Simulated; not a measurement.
# Band extrema and thermoelectric coefficients of Ge, part 2 of 3

Aim: where do the bands of Ge have their extrema, how heavy are electrons and holes, and what Seebeck coefficient follows?

DFT r2SCAN, scalar-relativistic, plane waves, PAW; PAW set soft_1.

So far, gap on the ground-state mesh (eV): step 2 (a first look on a coarse mesh) 0.443; step 3 (relaxing cell and atoms, k-mesh 10×10×10, smearing width 0.02 eV) 0.365. The relaxed cell has a = 5.673 Å (conventional setting).

### Step 6. Search between mesh points

An extremum need not lie on a mesh point. Small steps around each candidate give slope and curvature, and a Newton step moves towards the true extremum.

input.yaml reads:

```yaml
crystal:
  lattice:
    - [0.0, 2.8364011078, 2.8364011078]
    - [2.8364011078, 0.0, 2.8364011078]
    - [2.8364011078, 2.8364011078, 0.0]
  atoms:
    - { symbol: Ge, position: [0.0, 0.0, 0.0] }
    - { symbol: Ge, position: [0.25, 0.25, 0.25] }
kpoints:
  mp_grid: { grid: [10, 10, 10] }
hamiltonian:
  xc: r2scan
  pseudopotentials: { kind: paw, paw: { folder: soft_1 } }
scf:
  occupations: { method: gaussian, width: 0.01 }
  n_extra_bands: 8
output:
  eigenvalues: true
  eigenstates:
    kpoints:
      - [0.0, 0.388888889, 0.388888889]
      - [0.0, 0.41294515, 0.41294515]
      - [0.024056261, 0.388888889, 0.41294515]
      - [0.024056261, 0.41294515, 0.388888889]
      - [0.017010345, 0.405899234, 0.42290958]
      - [-0.017010345, 0.405899234, 0.388888889]
      - [0.017010345, 0.42290958, 0.405899234]
      - [-0.017010345, 0.388888889, 0.405899234]
      - [0.034020691, 0.405899234, 0.405899234]
      - [0.0, 0.371878543, 0.405899234]
      - [0.0, 0.364832628, 0.364832628]
      - [-0.024056261, 0.388888889, 0.364832628]
      - [-0.024056261, 0.364832628, 0.388888889]
      - [-0.017010345, 0.371878543, 0.354868198]
      - [0.017010345, 0.371878543, 0.388888889]
      - [-0.017010345, 0.354868198, 0.371878543]
      - [0.017010345, 0.388888889, 0.371878543]
      - [-0.034020691, 0.371878543, 0.371878543]
      - [0.0, 0.405899234, 0.371878543]
checkpoint:
  read: start.run
  write: ck
  compress: false
  write_wavefunctions: false
  write_every: 100000
```

Launch:

```
dft run input.yaml --threads 4 --pin off --max-ram 9216MiB --backend cpu --events-out ev --progress --plain --runs-dir out
```

Numbers of over 12 decimals in the logs are rounded to 6 here.

The program printed:

```text
[...]
Crystal: 2 atoms, lattice volume = 45.639 Å³
Basis set: ecut = 500 eV, 1139 PW (Γ), exchange–correlation on 120×120×120 points (64 copies of the dense FFT grid, shifted against one another)
Bands: 22, of which v1, the nominal top of the filled ones, is band 14 counted from 1 (13 counted from 0)
Symmetry: 48 space group operations
[...]
k-points: 47 of 1000
[...]
SCF iter   2: F=-8605.828685 eV  HF=-8605.828685 eV  |F-HF|=8.00e-11  |Δ(HF+E_count)|=   3.16e-8  Δρ=2.65e-7  dr2=1.67e-11  dr2_τ=8.89e-13  ethr=1.00e-12  ⟨swp⟩=4.4  Hψ=3452  notcnv=0
SCF 1 converged in 2 iterations: F = -8605.828685 eV  dr2 = 1.67e-11
[...]
SCF converged after 2 iterations
Free energy (F): -8605.828685 eV
[...]
Internal energy: -8605.828685 eV  (E = F + TS)
E sigma→0 (E₀):  -8605.828685 eV
Fermi energy:    8.422852 eV
[...]
--- Band table (eV; the first three rows and the last of 47) ---
  k-point 0: bands = [... 10 lower, -4.9929, 8.2404, 8.2404, 8.2404, 8.6050, 10.9649, 10.9649, 10.9649, ... 4 higher]
  k-point 1: bands = [... 10 lower, -4.8657, 6.4166, 8.0017, 8.0017, 9.5160, 11.2856, 11.2856, 11.6254, ... 4 higher]
  k-point 2: bands = [... 10 lower, -4.4914, 4.3804, 7.5413, 7.5413, 9.3473, 11.8781, 11.8781, 13.3541, ... 4 higher]
  k-point 46: bands = [... 10 lower, -0.8471, -0.8471, 4.2922, 4.2922, 11.9252, 11.9252, 14.3762, 14.3762, ... 4 higher]
```

Run time: 3.5 s. Hardware: 4 threads of Intel Xeon at 2.50GHz (Skylake/Cascade Lake), shared host; peak memory 0.46 GiB; 10 s of CPU time.

### Step 7. Locating the extrema

input.yaml, the sections that differ from step 6:

```yaml
output:
  eigenvalues: true
  eigenstates:
    kpoints:
      - [0.0, 0.401413006, 0.401413006]
      - [0.0, 0.40943176, 0.40943176]
      - [0.008018754, 0.401413006, 0.40943176]
      - [0.008018754, 0.40943176, 0.401413006]
      - [0.005670115, 0.407083121, 0.412753236]
      - [-0.005670115, 0.407083121, 0.401413006]
      - [0.005670115, 0.412753236, 0.407083121]
      - [-0.005670115, 0.401413006, 0.407083121]
      - [0.01134023, 0.407083121, 0.407083121]
      - [0.0, 0.395742891, 0.407083121]
      - [0.0, 0.393394252, 0.393394252]
      - [-0.008018754, 0.401413006, 0.393394252]
      - [-0.008018754, 0.393394252, 0.401413006]
      - [-0.005670115, 0.395742891, 0.390072776]
      - [0.005670115, 0.395742891, 0.401413006]
      - [-0.005670115, 0.390072776, 0.395742891]
      - [0.005670115, 0.401413006, 0.395742891]
      - [-0.01134023, 0.395742891, 0.395742891]
      - [0.0, 0.407083121, 0.395742891]
# crystal, kpoints, hamiltonian, scf, checkpoint: as in step 6
```

The program printed:

```text
[...]
Crystal: 2 atoms, lattice volume = 45.639 Å³
Basis set: ecut = 500 eV, 1139 PW (Γ), exchange–correlation on 120×120×120 points (64 copies of the dense FFT grid, shifted against one another)
Bands: 22, of which v1, the nominal top of the filled ones, is band 14 counted from 1 (13 counted from 0)
Symmetry: 48 space group operations
[...]
k-points: 47 of 1000
[...]
--- Band table (eV; the first three rows and the last of 47) ---
  k-point 0: bands = [... 10 lower, -4.9929, 8.2404, 8.2404, 8.2404, 8.6050, 10.9649, 10.9649, 10.9649, ... 4 higher]
  k-point 1: bands = [... 10 lower, -4.8657, 6.4166, 8.0017, 8.0017, 9.5160, 11.2856, 11.2856, 11.6254, ... 4 higher]
  k-point 2: bands = [... 10 lower, -4.4914, 4.3804, 7.5413, 7.5413, 9.3473, 11.8781, 11.8781, 13.3541, ... 4 higher]
  k-point 46: bands = [... 10 lower, -0.8471, -0.8471, 4.2922, 4.2922, 11.9252, 11.9252, 14.3762, 14.3762, ... 4 higher]
[key lines of the parts left out:]
SCF converged after 2 iterations
Free energy (F): -8605.828685 eV
Fermi energy:    8.422852 eV
```

Elapsed: 3 s, on 4 threads; peak memory 0.45 GiB.

### Step 8. Effective masses

The curvature is taken from levels at small steps around each extremum, in 13 directions and at two step lengths.

input.yaml, the sections that differ from step 7:

```yaml
output:
  eigenvalues: true
  eigenstates:
    kpoints:
      - [0.0, 0.0, 0.0]
      - [0.0, 0.003611418, 0.003611418]
      - [0.003611418, 0.0, 0.003611418]
      - [0.003611418, 0.003611418, 0.0]
      - [0.002553658, 0.002553658, 0.005107316]
      - [-0.002553658, 0.002553658, 0.0]
      - [0.002553658, 0.005107316, 0.002553658]
      - [-0.002553658, 0.0, 0.002553658]
      [... 204 more points cut here ...]
# crystal, kpoints, hamiltonian, scf, checkpoint: as in step 7
```

The program printed:

```text
[...]
Crystal: 2 atoms, lattice volume = 45.639 Å³
Basis set: ecut = 500 eV, 1139 PW (Γ), exchange–correlation on 120×120×120 points (64 copies of the dense FFT grid, shifted against one another)
Bands: 22, of which v1, the nominal top of the filled ones, is band 14 counted from 1 (13 counted from 0)
Symmetry: 48 space group operations
[...]
k-points: 47 of 1000
[...]
SCF iter   2: F=-8605.828685 eV  HF=-8605.828685 eV  |F-HF|=8.00e-11  |Δ(HF+E_count)|=   3.16e-8  Δρ=2.65e-7  dr2=1.67e-11  dr2_τ=8.89e-13  ethr=1.00e-12  ⟨swp⟩=4.4  Hψ=3452  notcnv=0
SCF 1 converged in 2 iterations: F = -8605.828685 eV  dr2 = 1.67e-11
[...]
SCF converged after 2 iterations
Free energy (F): -8605.828685 eV
[...]
Internal energy: -8605.828685 eV  (E = F + TS)
E sigma→0 (E₀):  -8605.828685 eV
Fermi energy:    8.422852 eV
[...]
--- Band table (eV; the first three rows and the last of 47) ---
  k-point 0: bands = [... 10 lower, -4.9929, 8.2404, 8.2404, 8.2404, 8.6050, 10.9649, 10.9649, 10.9649, ... 4 higher]
  k-point 1: bands = [... 10 lower, -4.8657, 6.4166, 8.0017, 8.0017, 9.5160, 11.2856, 11.2856, 11.6254, ... 4 higher]
  k-point 2: bands = [... 10 lower, -4.4914, 4.3804, 7.5413, 7.5413, 9.3473, 11.8781, 11.8781, 13.3541, ... 4 higher]
  k-point 46: bands = [... 10 lower, -0.8471, -0.8471, 4.2922, 4.2922, 11.9252, 11.9252, 14.3762, 14.3762, ... 4 higher]
```

It took 7.2 s on 4 threads; peak memory 0.48 GiB; 25 s of CPU time.

This step gave:

| Property | Result |
| --- | --- |
| gap | 0.3647 eV |
| least direct gap at the extrema | 0.3647 eV |

Principal masses from central differences at 0.008 and 0.03 1/Å; none where several bands meet, where no mass tensor could be fitted or where the gap at the point is too small for a parabola. Band extrema:

```
      band     point  k1      k2      k3  valleys in the zone  degeneracy  E - E_VBM (eV)  direct gap there (eV)  m1 (m_e)  m2 (m_e)  m3 (m_e)  DOS mass of one valley (m_e)  conductivity mass (m_e)  non-parabolicity (1/eV)
conduction         Γ   0       0       0                    1           1          0.3647                 0.3647    0.0174    0.0174    0.0174                        0.0174                   0.0174                      2.7
conduction         L   0       0    -0.5                    4           1          0.4391                  1.908    0.0793    0.0793      1.66                         0.218                    0.116                      0.5
conduction  Γ-X 0.80   0  0.4017  0.4017                    6           1          0.7909                  3.812     0.185     0.185     0.907                         0.314                    0.252                        -
   valence         Γ   0       0       0                    1           3               0                 0.3647         -         -         -                             -                        -                        -
```

Cartesian directions of the cell. Directional masses, by row:

```
      band     point  branch from the edge  offset from the edge (eV)  m along 100 (m_e)  m along 010 (m_e)  m along 001 (m_e)  m along 110 (m_e)  m along 101 (m_e)  m along 011 (m_e)  m along 111 (m_e)
conduction         Γ                     1                          0             0.0174             0.0174             0.0174             0.0174             0.0174             0.0174             0.0174
conduction         L                     1                          0              0.116              0.116              0.116              0.217             0.0793             0.0793             0.0886
conduction  Γ-X 0.80                     1                          0              0.908              0.185              0.185              0.307              0.307              0.185              0.252
   valence         Γ                     1                          0              0.212              0.212              0.212               1.55               1.55               1.55              0.488
   valence         Γ                     2                          0              0.212              0.212              0.212              0.212              0.212              0.212              0.488
   valence         Γ                     3                          0             0.0172             0.0172             0.0172             0.0162             0.0162             0.0162             0.0158
```

The band alignment (eV, zero at the valence-band maximum):

```
                     energy (eV)
       conduction Γ         0.36
       conduction L         0.44
conduction Γ-X 0.80         0.79
          valence Γ         0.00
          valence Γ         0.00
          valence Γ         0.00
```

The refined gap is 0.365 eV, within a few meV of the value on the ground-state mesh. The valence top is threefold here, which spin–orbit coupling would split.

(Continued in part 3 of 3.)

[Launcher and loader lines and one remark on files are left out of these logs.]

[Logs are printed without paths, hosts, clocks, repeated set-up lines and the standing remarks that a program may print on its own settings, such as how far it seeks lower states.]

[Hosts, paths, dates, database ids (printed as entryN), source tags and the programs' standing remarks are cut or masked in the printed files.]
